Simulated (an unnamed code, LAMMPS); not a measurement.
# Ionic liquid triethylsulfonium BF4- with Li salt at 350 K (168 atoms): cost and accuracy of settings, part 2 of 2

Aim: see how far forces, energy, pressure and gap of ionic liquid triethylsulfonium BF4- with Li salt at 350 K (168 atoms) move when the settings change, and what each change costs. A setting counts as converged where the r.m.s. difference of forces stays under 1 % of the r.m.s. force.

unnamed code; Kohn-Sham DFT, PBE+D4, PAW (set soft_2), plane waves.

The cell: 36 C, 6 S, 90 H, 7 B, 28 F and 1 Li. The network of contacts between molecules at the start is that of the classical potential that made the cell. The density was typed from a rule of thumb and may lie off the real one at this temperature. Sampling is at Γ alone, for a cell whose shortest periodic width is 12 Å.

So far. Step 7 (Own harder PAW set (1050 eV)): Forces differ from the reference by 4.6 meV/Å r.m.s., 0.46 % of their size. It took 57 s and 12 cycles; the reference's time can't be set against it, since the two runs asked for unlike analyses. Step 8 (A repeat): Forces differ from the reference by 0 meV/Å r.m.s., 0 % of their size.

## Step 10: The reference in detail (continued)

ELF in the ac plane at fractional y = 0.278, with atoms of H and S and C and B and F within 0.2 Å of it. It is the smooth field of the valence electrons, not physical close to the nuclei.

Ten even steps from '0' (0.01 × 1e-1) to '9' (9.98 × 1e-1), each cell a mean:
```
0599995100268867999501566520256651
0489973000024666898400111123211210
0023310002456786321000000134310000
0000000016873256312320000133210000
2100000017984268657763000000000001
0000000014887677524763000000000000
0000000001343225755431000036875100
0000000000000135787410000269998300
0000000000002575137752000258996100
1000001100003676469996004777653211
4100012210001344479995018999754566
7200013320000000036861017999635899
4000000100012321000000001454103788
0256300000157774100000010000000121
2799830000378875100000155201465200
2899830000257774211000156434677520
0355310000011231012000146556535640
0011100000024564211000489864479972
0256531000268667520000799961289982
0599951000367667520000478620025530
0145520000135776310000000000000000
0000000000000110000000121001101110
0022210000267642121002566421125751
0378862000699986788202687740267862
```
Columns run along a (12.1 Å), rows up along c (12.1 Å). Atoms in or near the plane, at fractional coordinates: H at (0.11, 0.97), H at (0.77, 0.54), H at (0.72, 0.22), H at (0.08, 0.37), S at (0.38, 0.82), C at (0.51, 0.75), C at (0.49, 0.63), H at (0.51, 0.97), H at (0.56, 0.57), B at (0.80, 0.99), B at (0.47, 0.30), F at (0.40, 0.20).

Mean Löwdin charges: B +0.88, C -0.40, F -0.39, H +0.21, Li +0.81, S +0.76 e (they miss 1.1 % of the electrons, so they add up to more than the cell's charge).

## Step 11: Distances and neighbours

Bonds and neighbours are counted at the geometry of the runs.

Density 1.24 g/cm³, 10.59 Å³ an atom.

Pair distribution functions g(r), in bins of 0.2 Å:

```csv
r (Å),total,H-H,H-C,H-F,H-B,H-S,H-Li
1.00,2.65,0.00,11.55,0.00,0.00,0.00,0.00
1.20,1.18,0.00,5.10,0.00,0.00,0.00,0.00
1.40,0.87,0.00,0.00,0.00,0.00,0.00,0.00
1.60,0.45,0.76,0.00,0.00,0.00,0.00,0.00
1.80,1.21,3.21,0.00,0.00,0.00,0.00,0.00
2.00,0.36,0.30,1.10,0.00,0.00,0.00,0.00
2.20,1.24,0.68,3.15,0.23,0.00,0.77,0.00
2.40,0.85,1.07,0.08,0.71,0.00,6.17,0.00
2.60,1.14,1.88,0.69,1.52,0.00,1.80,0.00
2.80,0.94,0.77,0.88,1.08,0.14,3.00,0.95
3.00,0.88,1.15,0.73,0.75,1.11,3.01,0.00
3.20,0.79,0.83,0.53,1.02,1.09,0.77,0.00
3.40,0.84,0.63,0.85,1.17,1.75,0.35,0.69
3.60,0.87,0.66,1.02,0.76,1.92,0.99,0.60
3.80,0.90,0.95,0.71,0.94,1.48,1.38,0.53
4.00,1.05,1.03,1.20,1.04,1.21,0.32,0.49
4.20,0.98,0.94,1.08,1.24,0.77,0.14,0.45
4.40,1.12,1.05,1.09,1.33,1.46,0.47,0.39
4.60,1.15,1.31,0.95,1.21,0.80,0.81,1.10
4.80,1.06,1.02,1.09,1.12,1.07,0.80,1.71
5.00,1.10,1.10,1.16,0.99,1.62,0.73,1.25
5.20,1.04,1.04,0.99,1.19,1.00,0.87,1.47
5.40,0.96,0.84,0.98,0.98,0.89,1.12,0.54
5.60,1.00,0.99,0.98,0.94,1.10,0.67,1.25
5.80,1.04,0.97,1.08,0.89,1.03,0.97,0.47
6.00,1.04,1.09,0.97,1.06,0.88,1.02,1.76
```

Bonds by pair of elements; cutoffs follow the first minimum of g(r), held within bounds set by covalent radii, and pairs that aren't listed don't count as bonded:

```csv
pair A-B,cutoff (Å),bonds,mean length (Å),spread (Å),shortest (Å),B about A,A about B
H-C,1.34,90,1.09,0.031,1.02,1,2.5
C-C,1.85,18,1.51,0.033,1.43,1,1
C-S,2.21,18,1.83,0.04,1.75,0.5,3
F-B,1.72,28,1.42,0.033,1.35,1,4
F-Li,2.16,3,1.99,0.112,1.90,0.107,3
```

How many atoms have how many bonded neighbours:

```csv
element,mean,1,2,3,4
B,4,0,0,0,7
C,4,0,0,0,36
F,1.11,25,3,0,0
H,1,90,0,0,0
Li,3,0,0,1,0
S,3,0,0,6,0
```

Counting bonds as in the table, all B atoms have 4, all C atoms have 4, 89 % of F atoms have 1 and all H atoms have 1 bonded neighbour.

The surroundings of C23, which bears the longest force, nearest first, numbered as they follow in the input and with coordinates relative to it.

```csv
atom,x,y,z,distance (Å),bonds,Löwdin charge (e),Fx,Fy,Fz (eV/Å)
C23,0.00,0.00,0.00,0.00,4,-0.44,-1.18,1.19,-4.35
H31,-0.97,-0.29,0.37,1.08,1,0.21,-0.46,0.09,0.81
H32,0.01,1.05,-0.42,1.13,1,0.20,-0.84,-0.99,0.38
H30,0.10,-0.64,-0.95,1.15,1,0.21,0.17,0.76,1.16
C24,1.18,-0.11,0.80,1.43,4,-0.34,2.49,0.28,-0.59
H33,1.51,-1.15,0.82,2.06,1,0.23,0.39,-0.51,0.37
H34,2.04,0.56,0.38,2.14,1,0.19,-1.10,-1.23,0.57
S25,0.94,0.40,2.46,2.67,3,0.82,1.79,0.08,1.05
F159,1.50,0.76,-2.52,3.03,1,-0.38,0.79,-0.15,1.32
H35,0.59,2.49,1.81,3.14,1,0.23,-0.01,0.73,-0.48
```

The column of bonds counts only the pairs H-C within 1.34 Å, C-C within 1.85 Å, C-S within 2.21 Å, F-B within 1.72 Å, F-Li within 2.16 Å; other neighbours, such as metal atoms beside each other in a compound, aren't counted, and periodic images can show an atom twice.

## Step 12: What came out

| Property | Result |
| --- | --- |
| free energy per atom | -237.2196 eV/atom |
| pressure | 1.863 GPa |
| r.m.s. force component | 1 eV/Å |
| gap (highest filled to lowest empty level) | 3.598 eV |
| wall time of the 6 DFT runs | 3.9 min |

**Reading.** No finished run tests a higher cutoff or a denser k-mesh on its own, so convergence there is open. Of the numerical variants, cutoff 200 eV (44 %) lies over 1 %. Among the changes of functional, dispersion, potentials or spin set against this reference, functional LDA (no dispersion) moves the forces most, by 253 meV/Å r.m.s. (25 %).

Between filled and empty levels lie 3.60 eV (at Γ alone); a semilocal functional tends to put such gaps too low. In a disordered cell it changes from sample to sample and from frame to frame. Counting bonds as in the table, all B atoms have 4, all C atoms have 4, 89 % of F atoms have 1 and all H atoms have 1 bonded neighbour.

**Limits.** The force components of 1.0 eV/Å r.m.s. hold both thermal displacement and the mismatch between the potential that made the cell and DFT, above all in bond lengths inside molecules. The pressure of 1.9 GPa is that of one thermal frame, in which the classical model's bond lengths enter as well as the volume, without the kinetic term and with the strain of bonds inside molecules.

Measured cost of this study's runs, whether or not they are used above (LiB7H90C36S6F28, 168 atoms), on shared hosts:

| program | run | level | k-mesh | cutoff | hardware | wall time |
| --- | --- | --- | --- | --- | --- | --- |
| unnamed code | SCF and DOS | PBE+D4 | 1×1×1 | 420 eV | 8 threads of Intel Xeon Platinum 8259CL at 2.50GHz (Skylake/Cascade Lake) | 22 s |
| unnamed code | SCF and DOS | LDA | 1×1×1 | 420 eV | 8 threads of Intel Xeon Platinum 8259CL at 2.50GHz (Skylake/Cascade Lake) | 14 s |
| unnamed code | SCF and DOS | r2SCAN+rVV10 | 1×1×1 | 500 eV | 8 threads of Intel Xeon Platinum 8259CL at 2.50GHz (Skylake/Cascade Lake) | 1.9 min |
| unnamed code | SCF and DOS (altered settings) | PBE+D4 | 1×1×1 | 200 eV | 8 threads of Intel Xeon Platinum 8259CL at 2.50GHz (Skylake/Cascade Lake) | 8.4 s |
| unnamed code | SCF and DOS | PBE+D4 | 1×1×1 | 1050 eV | 8 threads of Intel Xeon Platinum 8259CL at 2.50GHz (Skylake/Cascade Lake) | 57 s |
| unnamed code | SCF and DOS (altered settings) | PBE+D4 | 1×1×1 | 420 eV | 8 threads of Intel Xeon Platinum 8259CL at 2.50GHz (Skylake/Cascade Lake) | 15 s |

[Logs are printed without paths, hosts, clocks, repeated set-up lines and the standing remarks that a program may print on its own settings, such as how far it seeks lower states.]

[Hosts, paths, dates, database ids (printed as entryN), source tags and the programs' standing remarks are cut or masked in the printed files.]
